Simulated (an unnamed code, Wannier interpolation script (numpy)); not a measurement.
**1T TiBr2 monolayer: anomalous Hall and Nernst conductivities from Wannier functions**

How large a transverse current does the Berry curvature of 1T TiBr2 monolayer drive, and how does it follow the filling?

Calculated with the unnamed code; PBE, plane waves, spinors with spin–orbit coupling; Wannier interpolation.

## Step 1: The starting structure

The cell holds 3 atoms: 1 Ti and 2 Br. Cell: a = 3.842 Å, b = 3.842 Å, c = 16.230 Å, α = 90.0°, β = 90.0°, γ = 120.0°. own sheet built from covalent radii, 13 A of vacuum; start for a relaxation. Vacuum lies along c.

 

## Step 2: Coarse relaxation

The built sheet is only a guess, so atoms and in-plane cell are relaxed first, cheaply: no spin–orbit coupling and a coarse mesh. The height of the cell is held.

input.yaml reads:

```yaml
crystal:
  lattice:
    - [3.8416, 0.0, 0.0]
    - [-1.9208, 3.326923, 0.0]
    - [0.0, 0.0, 16.23]
  atoms:
    - { symbol: Ti, position: [0.0, 0.0, 0.5], spin: 1.0 }
    - { symbol: Br, position: [0.33333333, 0.66666667, 0.5995455] }
    - { symbol: Br, position: [0.66666667, 0.33333333, 0.4004545] }
magnetization:
  spin_polarized: true
kpoints:
  mp_grid: { grid: [5, 5, 1] }
scf:
  occupations: { method: fermi_dirac, width: 0.05 }
  max_iter: 100
  lower_state_search: "off"
hamiltonian:
  xc: pbe
  pseudopotentials: { kind: paw, paw: { folder: soft_1 } }
relax:
  adjacent_minimum: "off"
  f_tol: 0.05
  max_steps: 40
  cell: { fix: [c, alpha, beta] }
```

Launch:

```console
dft run input.yaml --threads 4 --pin off --max-ram 10240MiB --backend cpu --events-out ev --progress --plain --runs-dir out
```

Numbers of over 12 decimals in the logs are rounded to 6 here.

Log:

```text
Engine: dft, aarch64-unknown-linux-gnu
Pseudopotentials: kind: paw
Pseudopotential: Ti, paw, valence charge 12, recommended cutoff 420 eV (normal), soft_1/Ti.paw
Pseudopotential: Br, paw, valence charge 7, recommended cutoff 420 eV (normal), soft_1/Br.paw
Functional definition: PBE
  parameter kappa = 0.804
  parameter beta = 0.066725
[...]
F+E_penalty+E_count = -8069.25837738 eV   max|allowed force component| = 7.872e-4 eV/Å   (the final SCF, on the basis selected at the relaxed cell)
  cell:  # Å, volume = 196.0136 Å³
    - [3.734380, 0.0, 0]
    - [-1.867190, 3.234068, 0]
    - [0, 0, 16.23]
  atoms:
    - { symbol: Ti, position: [0, 0, 0.500000] }
    - { symbol: Br, position: [0.333333, 0.666667, 0.598559] }
    - { symbol: Br, position: [0.666667, 0.333333, 0.401441] }
[key lines of the parts left out:]
SCF converged after 7 iterations
Magnetization: 1.9948 μB (13.9974 up, 12.0026 down)
Free energy (F): -8069.258377 eV
Fermi energy:    0.780468 eV
P = ⅓ Tr σ = -0.0038 GPa (-0.038 kbar)
```

It took 6.6 s on 4 threads of Arm Neoverse V1, shared host; peak memory 0.46 GiB.

Step by step:

```tsv
step	energy less that of the first step (eV)	largest force component (eV/Å)	pressure (GPa)	volume (Å³)
1	0.0000	0.3683	-1.04	207.43
2	-0.0288	0.2798	0.30	201.85
3	-0.0456	0.0104	-0.12	199.54
4	-0.0479	0.0153	-0.06	196.64
5	-0.0480	0.0010	-0.01	196.01
6*	-0.0476	0.0008	0.00	196.01
```

Relaxation steps marked * repeat the geometry before them on a plane-wave basis chosen anew for their cell, so energy and pressure can jump there.

The run keeps the 12 symmetry operations that it works with, so distortions that break them were not tested.

```tsv
cell as run	before	after	change
a (Å)	3.842	3.734	-2.8 %
b (Å)	3.842	3.734	-2.8 %
```

The atoms that moved most (Å, along periodic axes as changes of fractional coordinates times the final cell, across vacuum about the mean position):

```tsv
atom	dx	dy	dz	length
Br2	0.000	0.000	-0.016	0.016
Br3	0.000	0.000	0.016	0.016
```

The relaxed structure:

```cif
data_structure
_symmetry_space_group_name_H-M 'P 1'
_symmetry_Int_Tables_number 1
_cell_length_a 3.7344
_cell_length_b 3.7344
_cell_length_c 16.2300
_cell_angle_alpha 90.000
_cell_angle_beta 90.000
_cell_angle_gamma 120.000
_cell_volume 196.01
loop_
_atom_site_label
_atom_site_type_symbol
_atom_site_fract_x
_atom_site_fract_y
_atom_site_fract_z
_atom_site_occupancy
Ti1 Ti 0.00000 0.00000 0.50000 1
Br2 Br 0.33333 0.66667 0.59856 1
Br3 Br 0.66667 0.33333 0.40144 1
```

## Step 3: Relaxation

A finer mesh and a tighter force limit carry the relaxation on; a new start also renews the basis for the changed cell.

input.yaml, the sections that differ from step 2:

```yaml
crystal:
  lattice:
    - [3.7343800578, 0.0, 0.0]
    - [-1.8671900289, 3.2340679974, 0.0]
    - [0.0, 0.0, 16.23]
  atoms:
    - { symbol: Ti, position: [0.0, 0.0, 0.5], spin: 1.0 }
    - { symbol: Br, position: [0.3333333333, 0.6666666667, 0.5985593257] }
    - { symbol: Br, position: [0.6666666667, 0.3333333333, 0.4014406743] }
kpoints:
  mp_grid: { grid: [7, 7, 1] }
relax:
  adjacent_minimum: "off"
  f_tol: 0.01
  max_steps: 60
  cell: { fix: [c, alpha, beta] }
# magnetization, scf, hamiltonian: as in step 2
```

Log:

```text
[...]
Crystal: 3 atoms, lattice volume = 196.014 Å³
Basis set: ecut = 420 eV, 3871 PW (Γ), exchange–correlation on 50×50×240 points (8 copies of the dense FFT grid, shifted against one another)
Bands: 18, of which v1, the nominal top of the filled ones, is band 13 counted from 1 (12 counted from 0)
Symmetry: 12 space group operations
[...]
P = ⅓ Tr σ = 0.0056 GPa (0.056 kbar)
--- Relaxed structure (3 steps of the walk, 3 accepted, 1 SCFs on fresh bases) ---
[...]
cell:  # Å, volume = 196.2686 Å³
    - [3.736808, 0.0, 0]
    - [-1.868404, 3.236171, 0]
    - [0, 0, 16.23]
  atoms:
    - { symbol: Ti, position: [0, 0, 0.5] }
    - { symbol: Br, position: [0.333333, 0.666667, 0.598336] }
    - { symbol: Br, position: [0.666667, 0.333333, 0.401664] }
[key lines of the parts left out:]
SCF converged after 6 iterations
Magnetization: 1.9978 μB (13.9989 up, 12.0011 down)
Free energy (F): -8069.257926 eV
Fermi energy:    0.742064 eV
```

Wall time 4.6 s (4 threads); peak memory 0.47 GiB.

Little changed from the start: no atom moved by 0.005 Å and no cell edge by 0.1 %.

The relaxations use PAW potentials, the runs below norm-conserving ones.

## Step 4: SCF on spinors

Anomalous and spin Hall currents need spin–orbit coupling here, so the states are spinors from the start. The run fixes the density and the energy scale for the windows of the Wannier step. With the coupling on, the direction of the moments lowers the symmetry and decides which components may be finite. A path through the zone is solved too, as a test for the model.

Starting order: parallel moments, majority spin along (0.00, 0.00, 1.00).

input.yaml reads:

```yaml
crystal:
  lattice:
    - [3.7368082711, 0.0, 0.0]
    - [-1.8684041355, 3.2361708918, 0.0]
    - [0.0, 0.0, 16.23]
  atoms:
    - { symbol: Ti, position: [0.0, 0.0, 0.5], spin: 1.0, spin_axis: [0.0, 0.0, 1.0] }
    - { symbol: Br, position: [0.3333333333, 0.6666666667, 0.5983355678] }
    - { symbol: Br, position: [0.6666666667, 0.3333333333, 0.4016644322] }
kpoints:
  mp_grid: { grid: [7, 7, 1] }
  band_path:
    path:
      - [0.0, 0.0, 0.0]
      - [0.5, 0.0, 0.0]
      - [0.3333333333, 0.3333333333, 0.0]
      - [0.0, 0.0, 0.0]
    npoints: 15
scf:
  occupations: { method: fermi_dirac, width: 0.05 }
  n_extra_bands: 12
  max_iter: 120
  lower_state_search: "off"
hamiltonian:
  xc: pbe
  pseudopotentials: { kind: nc_fr }
magnetization:
  noncollinear: true
  spin_orbit: true
basis:
  ecutwfc: 910.0
output:
  write_bands: true
  eigenvalues: true
checkpoint:
  write: ck
```

Log:

```text
Warning: basis.ecutwfc = 910 eV is below the records' recommended 1142.878222 eV, and the density's cutoff is lower with it unless basis.ecutrho_ratio is high enough to keep the records' density cutoff: compare with a run at a higher cutoff
[...]
Crystal: 3 atoms, lattice volume = 196.269 Å³
Basis set: ecut = 910 eV, 12181 PW (Γ)
Bands: 38, of which v1, the nominal top of the filled ones, is band 26 counted from 1 (25 counted from 0)
Symmetry: 6 space group operations + 6 with time reversal
[...]
k-points: 8 of 49 (time reversal used)
Projection manifold: j_resolved (fully-relativistic pseudo-atomic orbitals)
[...]
Starting moments: Σ|m| = 1 μB on 1 of 3 sites
[...]
SCF iter  13: F=-2474.542447 eV  HF=-2474.542447 eV  |F-HF|=1.04e-9  |Δ(HF+E_count)|=   1.39e-8  Δρ=2.48e-6  dr2=5.10e-9  dr2_m=3.95e-9  ethr=6.72e-11  |M|=2.00e0 ∫|m|=2.07e0 μB  |m|>n=0.0e0 m-floor=0.0e0 τ_xc=4.5e-3 mc-row=0.0e0 uncertified=5444  ⟨swp⟩=1.6  Hψ=910  notcnv=0
SCF 1 converged in 13 iterations: F = -2474.542447 eV  dr2 = 5.10e-9
NSCF: frozen V_eff on 46 k-points
SCF converged after 13 iterations
Magnetization: |M| = 1.9992 μB,  M = (+0.0000, +0.0000, +1.9992) μB
Absolute magnetization: 2.0705 μB (∫|m|)
  site 0: m = (-0.0000, +0.0000, +1.5250) μB, |m| = 1.5250 μB  (R = 1.11 Å)
  site 1: m = (-0.0000, +0.0000, +0.0050) μB, |m| = 0.0050 μB  (R = 1.11 Å)
  site 2: m = (-0.0000, +0.0000, +0.0050) μB, |m| = 0.0050 μB  (R = 1.11 Å)
Free energy (F): -2474.542447 eV
[...]
Internal energy: -2474.524000 eV  (E = F + TS)
E sigma→0 (E₀):  -2474.533223 eV
Entropy (-TS):   -0.018447 eV (-6.149 meV/atom)
Fermi energy:    0.721599 eV
[...]
--- Band table (eV; the first three rows and the last of 8) ---
  k-point 0: bands = [... 22 lower, -2.4744, -2.4566, 0.0587, 0.0594, 0.2069, 1.8348, 1.9083, 1.9119, ... 8 higher]
  k-point 1: bands = [... 22 lower, -2.8389, -2.7778, -0.0301, 0.2722, 0.4146, 1.7073, 1.7412, 2.0016, ... 8 higher]
  k-point 2: bands = [... 22 lower, -3.2337, -3.1609, -0.3068, 0.6201, 0.7435, 1.3290, 1.9228, 2.0726, ... 8 higher]
  k-point 7: bands = [... 22 lower, -3.9430, -3.8594, 0.3978, 0.4740, 0.8602, 2.0030, 2.1443, 2.2054, ... 8 higher]
```

Wall time 61 s (4 threads); peak memory 1.9 GiB.

Read from the output:

```
Fermi energy  : 0.7216 eV
magnetization : 1.999 μB
```

Spin moment about the atom, smooth weight 0.5 Å wide by atom:

```tsv
atom	x (μB)	y (μB)	z (μB)	size
Ti1	0.00	0.00	1.41	1.41
Br2	0.00	0.00	0.03	0.03
Br3	0.00	0.00	0.03	0.03
```

The run ends ferromagnetic, in the typed pattern.

The cutoff lies under the one recommended for these potentials, to save time; total energies need not be converged at it.

## Step 5: Topological invariants

The run restarts from the converged density, follows the filled states over planes of the zone, and reads parities where the symmetry of the state allows it.

input.yaml, the sections that differ from step 4:

```yaml
kpoints:
  mp_grid: { grid: [7, 7, 1] }
checkpoint:
  read: ck
output:
  topological_invariants: true
# crystal, scf, hamiltonian, magnetization, basis: as in step 4
```

Log:

```text
[...]
Crystal: 3 atoms, lattice volume = 196.269 Å³
Basis set: ecut = 910 eV, 12181 PW (Γ)
Bands: 38, of which v1, the nominal top of the filled ones, is band 26 counted from 1 (25 counted from 0)
Symmetry: 6 space group operations + 6 with time reversal
[...]
k-points: 8 of 49 (time reversal used)
[...]
smallest direct gap kept (no minimum is searched for): 0.0318 eV, known to 4.6e-3 eV, at k = (0.2768, 0.3616, 0.0000) in reciprocal vectors
  plane       C
  k3 = 0      –   in a cell that reaches it, or an image of one, bands 26 and 27 are not found separated: smallest gap kept 0.0318 eV, known to 4.6e-3 eV, at k = (0.2768, 0.3616, 0.0000) in reciprocal vectors
[key lines of the parts left out:]
Converged-ψ floor refinement (derivative, response, wavefunction or occupation consumer): ⟨swp⟩=8.4  Hψ=1263  notcnv=0
SCF converged after 3 iterations
Magnetization: |M| = 1.9992 μB,  M = (-0.0000, +0.0000, +1.9992) μB
Free energy (F): -2474.542447 eV
Fermi energy:    0.721586 eV
```

Elapsed: 61 s, on 4 threads; peak memory 1.8 GiB.

Planes of the zone:

```tsv
normal	place	result
b3	centre	bands touch or are unresolved
```

The lowest 26 bands and the next ones touch, or come too close for this mesh to tell, so no index of the whole zone is read.

## Step 6: Wannier functions

Hall sums need up to millions of k-points, far too many to solve directly. Wannier functions carry the Hamiltonian from a coarse mesh to any point. States in the frozen window are kept exactly on the mesh, and the wide outer window gives the s and p orbitals states to project on.

Trial orbitals: Ti 4s, Ti 3d, Br 4s and Br 4p (28 spinor functions). The windows are counted from the Fermi energy of the run before: outer to 10.2 eV above it, frozen to 1.9 eV.

Edit input.yaml of step 5 so:

```diff
@@ -26,3 +26,12 @@
   read: ck
+  post_process_only: true
 output:
-  topological_invariants: true
+  wannier:
+    kmesh: [4, 4, 1]
+    projections:
+      - { species: Ti, l: s, shell: 4 }
+      - { species: Ti, l: d, shell: 3 }
+      - { species: Br, l: s, shell: 4 }
+      - { species: Br, l: p, shell: 4 }
+    seedname: w
+    disentanglement: { window: [-16.64, 10.87], frozen_window: [-16.64, 2.64] }
```

Log:

```text
[...]
Crystal: 3 atoms, lattice volume = 196.269 Å³
Basis set: ecut = 910 eV, 12181 PW (Γ)
Bands: 38, of which v1, the nominal top of the filled ones, is band 26 counted from 1 (25 counted from 0)
Symmetry: 6 space group operations + 6 with time reversal
[...]
k-points: 8 of 49 (time reversal used)
Projection manifold: j_resolved (fully-relativistic pseudo-atomic orbitals)
[...]
SCF 1: post-processed at a frozen density
[...]
WARN: eigensolver did not converge in 6 slots of this pass, the one above among them; of largest residual over every band (k=1): 4 band(s) unlocked (lowest unlocked band 34, counted from 0; max residual 5.04e-2 eV among the unlocked bands, 5.04e-2 eV over every band); of lowest unlocked band (k=1): band 34
the Wannier pass solved 6 of the 16 points of its mesh, and has the states at the others by symmetry: states obtained by the crystal's operations at points that were solved too leave a residual of 3.02e-13 eV (read by the count's bands and the next), within 1.67e-5 eV
[...]
post-processed at a frozen density (a non-self-consistent diagonalisation pass)
Frozen density: held to its close (this run's Kohn–Sham map moves it by 0.999 times the closing residual that it is held to, a close tighter than 2.5e-8 e/Å³ being held as that figure; up to 4 times is held)
Magnetization: |M| = 1.9992 μB,  M = (-0.0000, +0.0000, +1.9992) μB
Absolute magnetization: 2.0705 μB (∫|m|)
  site 0: m = (-0.0000, +0.0000, +1.5250) μB, |m| = 1.5250 μB  (R = 1.11 Å)
  site 1: m = (+0.0000, +0.0000, +0.0050) μB, |m| = 0.0050 μB  (R = 1.11 Å)
  site 2: m = (+0.0000, +0.0000, +0.0050) μB, |m| = 0.0050 μB  (R = 1.11 Å)
Free energy (F): -2474.542447 eV
[...]
Internal energy: -2474.524000 eV  (E = F + TS)
E sigma→0 (E₀):  -2474.533223 eV
Entropy (-TS):   -0.018447 eV (-6.149 meV/atom)
Fermi energy:    0.721599 eV
[...]
--- Band table (eV; the first three rows and the last of 8) ---
  k-point 0: bands = [... 22 lower, -2.4744, -2.4566, 0.0587, 0.0594, 0.2069, 1.8348, 1.9083, 1.9119, ... 8 higher]
  k-point 1: bands = [... 22 lower, -2.8389, -2.7778, -0.0301, 0.2722, 0.4146, 1.7073, 1.7412, 2.0016, ... 8 higher]
  k-point 2: bands = [... 22 lower, -3.2337, -3.1609, -0.3068, 0.6201, 0.7435, 1.3290, 1.9228, 2.0726, ... 8 higher]
  k-point 7: bands = [... 22 lower, -3.9430, -3.8594, 0.3978, 0.4740, 0.8602, 2.0030, 2.1443, 2.2054, ... 8 higher]
```

The job ended after 89 s (4 threads; peak memory 2.2 GiB; 5.8 min of CPU time).

The run warns that some states missed the solver's threshold; the test on the path below shows whether that reached the model.

The run wrote the overlaps, projections and energies for the next step.

[end of part 1 of 2]

[Logs and program files are shortened in this print: banners, set-up blocks, solver, clock and traceback lines can be left out without a mark of their own.]

[Logs are printed without paths, hosts, clocks, repeated set-up lines and the standing remarks that a program may print on its own settings, such as how far it seeks lower states.]

[Hosts, paths, dates, database ids (printed as entryN), source tags and the programs' standing remarks are cut or masked in the printed files.]

[Where a cell is said to come from a database of computed structures, the database is the Materials Project.]

[Lattice constants of own cells that a recipe calls measured were typed without a cited source.]
